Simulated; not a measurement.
# A BeTe/ZnS heterostructure: alignment and tunnelling, part 2 of 5

Is the second crystal in BeTe/ZnS a barrier for electrons, for holes, or both? The lead is BeTe zinc blende(001) and the layer set into it ZnS zinc blende(001), on a common net of side 3.854 Å (-3.7 % and +0.0 % against typed lattice constants near PBE's). Layer spacings come from each crystal relaxed along the normal on that net, and the joins take bond lengths estimated from both crystals. The first steps treat the bulk crystals alone. LDA has lattice constants of its own, so the true strain differs.

LDA DFT, plane waves, PAW files (the session's first sound run).

So far. Step 3 (Band edges, strain -0.037, crystal BeTe zinc …): The searched edges give 1.59 eV, as on the mesh.

## (4) Relaxing along the normal, strain 0.0001, crystal ZnS zinc blende(001)

System of this step: ZnS. It takes space group F-43m (No. 216, cubic). Conventional cell: a = 5.450 Å, b = 5.450 Å, c = 5.450 Å, α = 90.00°, β = 90.00°, γ = 90.00°. Nearest to Zn lie 4 S at 2.36 Å. S has 4 Zn at 2.36 Å nearest. Farther neighbours and most contacts between anions are not listed.

The crystal is held to the common net and relaxed along the normal.

input.yaml

```yaml
crystal:
  lattice:
    - [3.854, 0.0, 0.0]
    - [0.0, 3.854, 0.0]
    - [0.0, 0.0, 5.4497346514]
  atoms:
    - { symbol: Zn, position: [0.0, 0.0, 0.0] }
    - { symbol: S, position: [0.5, 0.0, 0.25] }
    - { symbol: Zn, position: [0.5, 0.5, 0.5] }
    - { symbol: S, position: [0.0, 0.5, 0.75] }
kpoints:
  mp_grid: { grid: [6, 6, 4] }
scf:
  occupations: { method: fixed }
  max_iter: 120
hamiltonian:
  xc: lda
output: {}
relax:
  f_tol: 0.01
  max_steps: 40
  cell: { fix: [a, b, angles] }
```

Launch:

```bash
$ dft run input.yaml --threads 4 --pin off --max-ram 10240MiB --backend cpu --events-out ev --progress --plain --runs-dir out
```

Numbers of over 12 decimals in the logs are rounded to 6 here.

Output:

```text
[...]
Crystal: 4 atoms, lattice volume = 80.947 Å³
Basis set: ecut = 420 eV, 1539 PW (Γ)
Bands: 22, of which v1, the nominal top of the filled ones, is band 18 counted from 1 (17 counted from 0)
Symmetry: 16 space group operations
[...]
k-points: 30 of 144 (time reversal used)
[...]
SCF iter   1: F=—  HF=-8234.752373 eV  |F-HF|=—  |Δ(HF+E_count)|=         —  Δρ=7.20e-3  dr2=4.21e-2  ethr=1.77e-3  ⟨swp⟩=5.0  Hψ=2754  notcnv=0  defer=50
[...]
SCF iter   7: F=-8234.738744 eV  HF=-8234.738744 eV  |F-HF|=9.95e-9  |Δ(HF+E_count)|=   1.47e-7  Δρ=4.23e-6  dr2=1.27e-8  ethr=2.78e-10  ⟨swp⟩=3.1  Hψ=2911  notcnv=0
SCF 1 converged in 7 iterations: F = -8234.738744 eV  dr2 = 1.27e-8
[...]
relax step   1: F+E_penalty+E_count = -8234.73874395 eV  Δ(F+E_penalty+E_count) = +0.000e0 eV  max|allowed force component| = 2.949e-17 eV/Å  Δτ_max = 0.0000 Å  P = -6.121 GPa  Ω = 80.947 Å³  fix = [a, b, alpha, beta, gamma]  reactions: a -6.113, b -6.113 GPa  (7 SCF iters, dr2 threshold 1.00e-7 eV, accepted)
Crystal: 4 atoms, lattice volume = 77.862 Å³
Basis set: ecut = 420 eV, 1513 PW (Γ)
[...]
SCF iter   1: F=—  HF=-8234.824786 eV  |F-HF|=—  |Δ(HF+E_count)|=         —  Δρ=2.30e-3  dr2=3.66e-3  ethr=9.75e-6  ⟨swp⟩=2.4  Hψ=3786  notcnv=0  defer=30
automatic band count: iteration 1 solves 21 bands in place of 22: the levels show a gap, and the empty bands left out lie too high to hold charge; the band table lists the bands solved (type scf.n_extra_bands for more)
[...]
SCF iter   2: F=—  HF=-8234.824078 eV  |F-HF|=—  |Δ(HF+E_count)|=   7.07e-4  Δρ=1.20e-3  dr2=1.19e-3  ethr=9.75e-6  ⟨swp⟩=3.0  Hψ=1148  notcnv=0  defer=30
[...]
SCF iter   6: F=-8234.823778 eV  HF=-8234.823778 eV  |F-HF|=2.80e-8  |Δ(HF+E_count)|=   5.95e-7  Δρ=1.10e-5  dr2=6.25e-8  ethr=1.11e-9  ⟨swp⟩=5.0  Hψ=2837  notcnv=0
SCF 2 converged in 6 iterations: F = -8234.823778 eV  dr2 = 6.25e-8
[...]
relax step   2: F+E_penalty+E_count = -8234.82377806 eV  Δ(F+E_penalty+E_count) = -8.503e-2 eV  max|allowed force component| = 2.021e-16 eV/Å  Δτ_max = 0.0000 Å  P = -3.684 GPa  Ω = 77.862 Å³  energy of the carried Pulay correction = +8.357e-4 eV  fix = [a, b, alpha, beta, gamma]  reactions: a -4.248, b -4.248 GPa  (6 SCF iters, dr2 threshold 4.00e-7 eV, accepted)
Crystal: 4 atoms, lattice volume = 75.659 Å³
Basis set: ecut = 420 eV, 1497 PW (Γ)
[...]
SCF iter   6: F=-8234.840821 eV  HF=-8234.840821 eV  |F-HF|=1.59e-8  |Δ(HF+E_count)|=   3.43e-7  Δρ=6.37e-6  dr2=2.34e-8  ethr=1.11e-9  ⟨swp⟩=5.1  Hψ=2910  notcnv=0
SCF 3 converged in 6 iterations: F = -8234.840821 eV  dr2 = 2.34e-8
relax step   3: F+E_penalty+E_count = -8234.84082079 eV  Δ(F+E_penalty+E_count) = -1.704e-2 eV  max|allowed force component| = 1.648e-16 eV/Å  Δτ_max = 0.0000 Å  P = -1.631 GPa  Ω = 75.659 Å³  energy of the carried Pulay correction = +1.453e-3 eV  fix = [a, b, alpha, beta, gamma]  reactions: a -2.544, b -2.544 GPa  (6 SCF iters, dr2 threshold 4.00e-7 eV, accepted)
[...]
relax step   4: F+E_penalty+E_count = -8234.84086908 eV  Δ(F+E_penalty+E_count) = -4.829e-5 eV  max|allowed force component| = 9.454e-17 eV/Å  Δτ_max = 0.0000 Å  P = -1.786 GPa  Ω = 75.815 Å³  energy of the carried Pulay correction = +1.409e-3 eV  fix = [a, b, alpha, beta, gamma]  reactions: a -2.676, b -2.676 GPa  (4 SCF iters, dr2 threshold 9.55e-8 eV, accepted)
[...]
SCF iter   7: F=-8234.839624 eV  HF=-8234.839624 eV  |F-HF|=3.64e-12  |Δ(HF+E_count)|=  2.18e-11  Δρ=5.70e-8  dr2=2.84e-12  ethr=1.00e-12  ⟨swp⟩=4.0  Hψ=2301  notcnv=0
SCF 5 converged in 7 iterations: F = -8234.839624 eV  dr2 = 2.84e-12
relax step   5: F+E_penalty+E_count = -8234.83962418 eV  Δ(F+E_penalty+E_count) = +1.245e-3 eV  max|allowed force component| = 1.067e-16 eV/Å  Δτ_max = 0.0000 Å  P = -1.787 GPa  Ω = 75.815 Å³  fix = [a, b, alpha, beta, gamma]  reactions: a -2.673, b -2.673 GPa  stress off target by 1.54e-2 GPa on what of the cell is left free  SCF on the basis re-selected at this cell (its energy is not comparable with the rows above)  (7 SCF iters)
[...]
SCF converged after 7 iterations
Free energy (F): -8234.839624 eV
[...]
Internal energy: -8234.839624 eV  (E = F + TS)
E sigma→0 (E₀):  -8234.839624 eV
Fermi energy:    6.173111 eV
[...]
--- Stress (GPa, compression-positive) ---
       -2.672983       0.000000      -0.000000
        0.000000      -2.672983       0.000000
       -0.000000       0.000000      -0.015406
  P = ⅓ Tr σ = -1.7871 GPa (-17.871 kbar)
--- Relaxed structure (4 steps of the walk, 4 accepted, 1 SCFs on fresh bases) ---
[...]
cell:  # Å, volume = 75.8153 Å³
    - [3.854, 0.0, 0]
    - [0.0, 3.854, 0]
    - [0, 0, 5.104268]
  atoms:
    - { symbol: Zn, position: [0, 0, 0] }
    - { symbol: S, position: [0.5, 0, 0.25] }
    - { symbol: Zn, position: [0.5, 0.5, 0.5] }
    - { symbol: S, position: [0, 0.5, 0.75] }
```

The job ended after 4.7 s (4 threads of Arm Neoverse V2, shared host; peak memory 0.34 GiB; 17 s of CPU time).

Step by step:

```csv
step,energy less that of the first step (eV),largest force component (eV/Å),pressure (GPa),volume (Å³)
1,0.0000,0.0000,-6.12,80.95
2,-0.0850,0.0000,-3.68,77.86
3,-0.1021,0.0000,-1.63,75.66
4,-0.1021,0.0000,-1.79,75.82
5*,-0.1009,0.0000,-1.79,75.82
```

Relaxation steps marked * repeat the geometry before them on a plane-wave basis chosen anew for their cell, so energy and pressure can jump there.

The run keeps the 16 symmetry operations that it works with, so distortions that break them were not tested.

```csv
cell as run,before,after,change
a (Å),3.854,3.854,+0.0 %
b (Å),3.854,3.854,+0.0 %
c (Å),5.450,5.104,-6.3 %
volume (Å³/atom),20.24,18.95,-6.3 %
```

Final coordinates:

```xyz
4
Lattice="3.8540 0.0000 0.0000 0.0000 3.8540 0.0000 0.0000 0.0000 5.1043" Properties=species:S:1:pos:R:3 pbc="T T T"
Zn    0.0000    0.0000    0.0000
S     1.9270    0.0000    1.2761
Zn    1.9270    1.9270    2.5521
S     0.0000    1.9270    3.8282
```

Numbers from this step:

| Quantity | Value |
| --- | --- |
| free energy | -8234.8396 eV |
| Fermi energy | 6.173 eV |
| pressure | -1.787 GPa |

The cell shrank by 6.3 % in volume.

## (5) Band edges, strain 0.0001, crystal ZnS zinc blende(001)

The band edges of the next crystal.

input.yaml

```yaml
crystal:
  lattice:
    - [3.854, 0.0, 0.0]
    - [0.0, 3.854, 0.0]
    - [0.0, 0.0, 5.1042676109]
  atoms:
    - { symbol: Zn, position: [0.0, 0.0, 0.0] }
    - { symbol: S, position: [0.5, 0.0, 0.25] }
    - { symbol: Zn, position: [0.5, 0.5, 0.5] }
    - { symbol: S, position: [0.0, 0.5, 0.75] }
kpoints:
  mp_grid: { grid: [6, 6, 6] }
  band_path: { path: [VBM, CBM], npoints: 24 }
scf:
  occupations: { method: fixed }
  max_iter: 120
hamiltonian:
  xc: lda
output:
  eigenvalues: true
checkpoint:
  write: ZnS.run
  compress: false
  write_wavefunctions: false
```

Output:

```text
[...]
Crystal: 4 atoms, lattice volume = 75.815 Å³
Basis set: ecut = 420 eV, 1497 PW (Γ)
Bands: 22, of which v1, the nominal top of the filled ones, is band 18 counted from 1 (17 counted from 0)
Symmetry: 16 space group operations
[...]
k-points: 40 of 216 (time reversal used)
[...]
SCF iter   1: F=—  HF=-8234.851776 eV  |F-HF|=—  |Δ(HF+E_count)|=         —  Δρ=7.18e-3  dr2=3.59e-2  ethr=1.77e-3  ⟨swp⟩=4.8  Hψ=3736  notcnv=0  defer=75
[...]
SCF iter   7: F=-8234.839886 eV  HF=-8234.839886 eV  |F-HF|=7.12e-9  |Δ(HF+E_count)|=   1.36e-7  Δρ=4.25e-6  dr2=1.35e-8  ethr=2.78e-10  ⟨swp⟩=2.4  Hψ=3527  notcnv=0
SCF 1 converged in 7 iterations: F = -8234.839886 eV  dr2 = 1.35e-8
[...]
SCF converged after 7 iterations
Free energy (F): -8234.839886 eV
[...]
Internal energy: -8234.839886 eV  (E = F + TS)
E sigma→0 (E₀):  -8234.839886 eV
Fermi energy:    6.172949 eV
[...]
--- Band table (eV; the first three rows and the last of 40) ---
  k-point 0: bands = [... 14 lower, 3.4124, 5.9607, 5.9607, 6.1729, 8.0575, 8.9249, 9.4769, 12.2560]
  k-point 1: bands = [... 14 lower, 3.5572, 5.5275, 5.7364, 5.7364, 8.7870, 9.0531, 9.6871, 11.8267]
  k-point 2: bands = [... 14 lower, 3.9597, 4.5053, 5.1892, 5.1892, 9.4437, 9.9203, 10.2070, 10.9485]
  k-point 39: bands = [... 14 lower, 2.9963, 2.9963, 3.1590, 3.1590, 11.8596, 11.8596, 12.3808, 12.3808]
```

Run time: 4.2 s. Hardware: 4 threads; peak memory 0.33 GiB.

Numbers from this step:

```yaml
free_energy: -8234.8399 eV
gap_on_the_k_mesh: 1.885 eV
gap_on_path: 1.885 eV, by band count; negative where bands overlap
edge_places_on_path: 0, 0 1/A along the path
```

Levels at VBM (eV): -6.83, -6.79, -6.79, -6.76, -6.43, -6.43, -6.27, -6.24, -6.17, -5.94, -4.68, -2.76, -2.76, -0.21, -0.21, 0.00, 1.88, 2.75, 3.30, 6.08.

The searched edges give 1.88 eV, as on the mesh.

## (6) T(E) of the stack, stack BeTe 14 / ZnS 2, barrier thickness 2.08 Å

This step: LDA DFT, plane waves, PAW files; ballistic transmission by layer matching, the first crystal as both leads.

System of this step: BeTe (14) / ZnS (2). The cell holds 16 atoms: 7 Be, 7 Te, 1 Zn and 1 S. Cell: a = 3.854 Å, b = 3.854 Å, c = 22.206 Å, α = 90.0°, β = 90.0°, γ = 90.0°. Regions: 0: BeTe, 14 atoms (7 Be and 7 Te); 1: ZnS, 2 atoms (1 Zn and 1 S). The structure's axis is c.

The layer is set into the first crystal, whose middle serves as both leads. T(E) is solved over a window about the lead's gap, at the wavevectors (0, 0) and (0.5, 0.5).

input.yaml

```yaml
crystal:
  lattice:
    - [3.854, 0.0, 0.0]
    - [0.0, 3.854, 0.0]
    - [0.0, 0.0, 22.2059457083]
  atoms:
    - { symbol: Be, position: [0.0, 0.0, 0.0] }
    - { symbol: Te, position: [0.5, 0.0, 0.0634407116] }
    - { symbol: Be, position: [0.5, 0.5, 0.1268814232] }
    - { symbol: Te, position: [0.0, 0.5, 0.1903221348] }
    - { symbol: Be, position: [0.0, 0.0, 0.2537628463] }
    - { symbol: Te, position: [0.5, 0.0, 0.3172035579] }
    - { symbol: Be, position: [0.5, 0.5, 0.3806442695] }
    - { symbol: Te, position: [0.0, 0.5, 0.4440849811] }
    - { symbol: Be, position: [0.0, 0.0, 0.5075256927] }
    - { symbol: Te, position: [0.5, 0.0, 0.5709664043] }
    - { symbol: Be, position: [0.5, 0.5, 0.6344071159] }
    - { symbol: Te, position: [0.0, 0.5, 0.6978478274] }
    - { symbol: Be, position: [0.0, 0.0, 0.761288539] }
    - { symbol: Te, position: [0.5, 0.0, 0.8247292506] }
    - { symbol: Zn, position: [0.5, 0.5, 0.9062631558] }
    - { symbol: S, position: [0.0, 0.5, 0.9637282564] }
kpoints:
  mp_grid: { grid: [6, 6, 1] }
scf:
  occupations: { method: fixed }
  max_iter: 120
hamiltonian:
  xc: lda
output:
  eigenvalues: true
  transmission:
    leads: [[6, 8]]
    kpoints: [[0.0, 0.0], [0.5, 0.5]]
    e_range: [-1.5, 3.6]
    de: 0.06
  write_potential: true
  write_density: true
  volumetric_format: npy
```

Output:

```text
[...]
Crystal: 16 atoms, lattice volume = 329.832 Å³
Basis set: ecut = 420 eV, 6475 PW (Γ)
Bands: 88, of which v1, the nominal top of the filled ones, is band 72 counted from 1 (71 counted from 0)
Symmetry: 4 space group operations
[...]
k-points: 16 of 36
[...]
SCF iter   1: F=—  HF=-52530.184924 eV  |F-HF|=—  |Δ(HF+E_count)|=         —  Δρ=4.95e-3  dr2=1.23e-1  ethr=1.77e-3  ⟨swp⟩=5.6  Hψ=5065  notcnv=0  defer=209
[...]
SCF iter   8: F=-52530.145307 eV  HF=-52530.145307 eV  |F-HF|=2.33e-9  |Δ(HF+E_count)|=   6.50e-8  Δρ=2.68e-6  dr2=3.34e-8  ethr=6.94e-11  ⟨swp⟩=12.2  Hψ=7982  notcnv=0
SCF 1 converged in 8 iterations: F = -52530.145307 eV  dr2 = 3.34e-8
[...]
transmission: 8 of 56 steps passed
transmission: 12 of 56 steps passed
[...]
transmission: 56 of 56 steps passed
SCF converged after 8 iterations
Free energy (F): -52530.145307 eV
[...]
Internal energy: -52530.145307 eV  (E = F + TS)
E sigma→0 (E₀):  -52530.145307 eV
Fermi energy:    8.201857 eV
[...]
--- Band table (eV; the first three rows and the last of 16) ---
  k-point 0: bands = [... 68 lower, 7.6445, 7.6611, 8.0046, 8.2019, 9.6489, 9.9282, 10.0003, 10.3082, ... 12 higher]
  k-point 1: bands = [... 68 lower, 7.2922, 7.4511, 7.4717, 7.9005, 9.9052, 10.4487, 10.5575, 10.8427, ... 12 higher]
  k-point 2: bands = [... 68 lower, 6.7735, 7.1346, 7.3265, 7.5218, 10.0603, 10.8441, 11.2191, 11.4222, ... 12 higher]
  k-point 15: bands = [... 68 lower, 4.9684, 5.0031, 5.1230, 5.3242, 9.4846, 9.8121, 10.1222, 10.5818, ... 12 higher]
--- Transmission ---
  basis      : 137 plane waves across, 28 finite elements along
  points     : 2, as listed
  energies   : 86 from -1.500000 to 3.600000 eV about the Fermi level, 0.060000 eV apart; the leads are filled to 0.641360 eV, and channels, transmission and decay are at 0.660000 eV
  crystal 0  : Te1Be1, at the sites [6, 8], period 2.8175 Å, over 19.72 Å; its Hamiltonian steps by up to 9.1 meV
    offset         : up to 0.0000 Å between an atom of the period and one for which it stands
    channels       : 0.000000e0 a spin
    conductance    : none, the energies end too early or step too widely for 300 K: set another output.transmission.e_range or a lower de, or, where they end at an eighth of basis.ecutwfc, a higher one
    slowest decay  : 0.2007 /Å at (0.0000, 0.0000)
  junction   : crystal 0 to crystal 0, 9.81 to 29.20 Å
    transmission   : 0.000000e0 a spin
[...]
```

Run time: 21 s. Hardware: 4 threads; peak memory 1 GiB; 82 s of CPU time.

This step gave:

| Quantity | Value |
| --- | --- |
| free energy | -52530.1453 eV |
| Fermi energy | 8.202 eV |
| gap on the k-mesh | 1.283 eV |
| potential step in the lower lead | 9.1 meV |
| slowest decay in the lead, at its filling level | 0.2007 Å⁻¹ |

One spin. The transmission, mean over the listed wavevectors by energy, zero at the highest filled level on the SCF mesh:

energy (eV), transmission, mean over the listed wavevectors and a bar:
```
    -1.50       0.65 ##########
    -1.32       0.65 ##########
    -1.14       0.64 ##########
    -0.96       0.61 ##########
    -0.78       0.57 #########
    -0.60       0.50 ########
    -0.42       0.40 ######
    -0.24       0.30 #####
    -0.12       0.00 
     0.00       0.00 
     0.06       0.00 
     0.24       0.00 
     0.42       0.00 
     0.60       0.00 
     0.78       0.00 
     0.96       0.00 
     1.14       0.00 
     1.32       0.00 
     1.50       0.20 ###
     1.68       0.43 #######
     1.86       0.72 ###########
     2.04       0.75 ############
     2.22       0.74 ###########
     2.34       0.79 ############
     2.52       1.02 ################
     2.70       1.28 ####################
     2.88       1.46 #######################
     3.06       1.62 #########################
     3.24       1.81 ############################
     3.36       1.93 ##############################
     3.42       1.49 #######################
     3.60       1.71 ##########################
```

Lower lead, k parallel (0, 0); values up to 1.5 1/Å, a degenerate pair printed once or twice; energies at which all values exceed this have no row. Im kz of the slowest decaying states against energy, zero at the highest filled level on the SCF mesh:

| energy (eV) | decay 1 (Å⁻¹) | decay 2 (Å⁻¹) | decay 3 (Å⁻¹) | decay 4 (Å⁻¹) |
| --- | --- | --- | --- | --- |
| -1.380 | 0.802 | 1.24 | - | - |
| -1.200 | 0.780 | 1.20 | - | - |
| -1.020 | 0.758 | 1.17 | - | - |
| -0.780 | 0.728 | 1.12 | - | - |
| -0.600 | 0.704 | 1.08 | - | - |
| -0.420 | 0.680 | 1.04 | - | - |
| -0.180 | 0.0923 | 0.647 | 0.992 | 1.49 |
| 0.000 | 0.105 | 0.105 | 0.130 | 0.620 |
| 0.180 | 0.151 | 0.151 | 0.156 | 0.592 |
| 0.420 | 0.182 | 0.189 | 0.189 | 0.552 |
| 0.600 | 0.196 | 0.208 | 0.208 | 0.520 |
| 0.780 | 0.208 | 0.222 | 0.222 | 0.484 |
| 1.020 | 0.220 | 0.234 | 0.235 | 0.428 |
| 1.200 | 0.227 | 0.240 | 0.240 | 0.376 |
| 1.380 | 0.232 | 0.242 | 0.243 | 0.309 |
| 1.620 | 0.153 | 0.236 | 0.242 | 0.242 |
| 1.800 | 0.237 | 0.239 | 0.239 | 0.425 |
| 1.980 | 0.233 | 0.233 | 0.236 | 0.363 |
| 2.220 | 0.221 | 0.221 | 0.234 | 0.274 |
| 2.400 | 0.190 | 0.208 | 0.209 | 0.230 |
| 2.580 | 0.193 | 0.193 | 0.225 | 1.28 |
| 2.820 | 0.165 | 0.165 | 0.217 | 1.26 |
| 3.000 | 0.136 | 0.137 | 0.209 | 1.24 |
| 3.180 | 0.0951 | 0.0956 | 0.203 | 1.22 |
| 3.420 | 0.0330 | 0.211 | 1.20 | - |
| 3.600 | 0.0960 | 0.246 | 1.19 | - |

Lower lead, k parallel (0, 0). The Re kz of states that move upwards by energy, zero at the highest filled level on the SCF mesh:

| energy (eV) | channel 1 (Å⁻¹) | channel 2 (Å⁻¹) | channel 3 (Å⁻¹) | channel 4 (Å⁻¹) |
| --- | --- | --- | --- | --- |
| -1.380 | -0.409 | -0.409 | -0.266 | - |
| -1.200 | -0.364 | -0.364 | -0.237 | - |
| -1.020 | -0.319 | -0.319 | -0.206 | - |
| -0.780 | -0.259 | -0.259 | -0.161 | - |
| -0.600 | -0.211 | -0.211 | -0.120 | - |
| -0.420 | -0.158 | -0.158 | -0.0631 | - |
| -0.180 | -0.0547 | -0.0536 | - | - |
| 0.000 | - | - | - | - |
| 0.180 | - | - | - | - |
| 0.420 | - | - | - | - |
| 0.600 | - | - | - | - |
| 0.780 | - | - | - | - |
| 1.020 | - | - | - | - |
| 1.200 | - | - | - | - |
| 1.380 | - | - | - | - |
| 1.620 | - | - | - | - |
| 1.800 | -0.915 | - | - | - |
| 1.980 | -0.780 | - | - | - |
| 2.220 | -0.645 | - | - | - |
| 2.400 | -0.557 | - | - | - |
| 2.580 | -1.09 | -0.475 | - | - |
| 2.820 | -0.896 | -0.368 | - | - |
| 3.000 | -0.828 | -0.286 | - | - |
| 3.180 | -0.774 | -0.196 | - | - |
| 3.420 | -0.714 | 0.0709 | 0.0716 | - |
| 3.600 | -0.674 | 0.129 | 0.130 | - |

Lower lead, k parallel (0.5, 0.5); values up to 1.5 1/Å, a degenerate pair printed once or twice; energies at which all values exceed this have no row. Table of Im kz of the slowest decaying states by energy, zero at the highest filled level on the SCF mesh:

```
energy (eV)  decay 1 (Å⁻¹)  decay 2 (Å⁻¹)
     -1.380          0.325          0.351
     -1.200          0.325          0.355
     -1.020          0.322          0.357
     -0.780          0.316          0.358
     -0.600          0.310          0.356
     -0.420          0.302          0.354
     -0.180          0.289          0.348
      0.000          0.277          0.342
      0.180          0.263          0.335
      0.420          0.241          0.323
      0.600          0.222          0.312
      0.780          0.199          0.300
      1.020          0.162          0.281
      1.200          0.124          0.264
      1.380         0.0632          0.245
      1.620          0.214              -
      1.800          0.185              -
      1.980          0.150              -
      2.220         0.0748              -
      2.400              -              -
```

At the listed wavevectors the lead's channels close after -0.18 eV and open again at +1.50 eV (grid energies). At +1.70 eV, 0.2 eV over the upper of these grid energies, the mean transmission is 0.54, and at -0.38 eV it is 0.37. In the worse lead the potential repeats within 9.1 meV, which the program lets pass.

[end of part 2 of 5]

[Logs are printed without paths, hosts, clocks, repeated set-up lines and the standing remarks that a program may print on its own settings, such as how far it seeks lower states.]

[Hosts, paths, dates, database ids (printed as entryN), source tags and the programs' standing remarks are cut or masked in the printed files.]
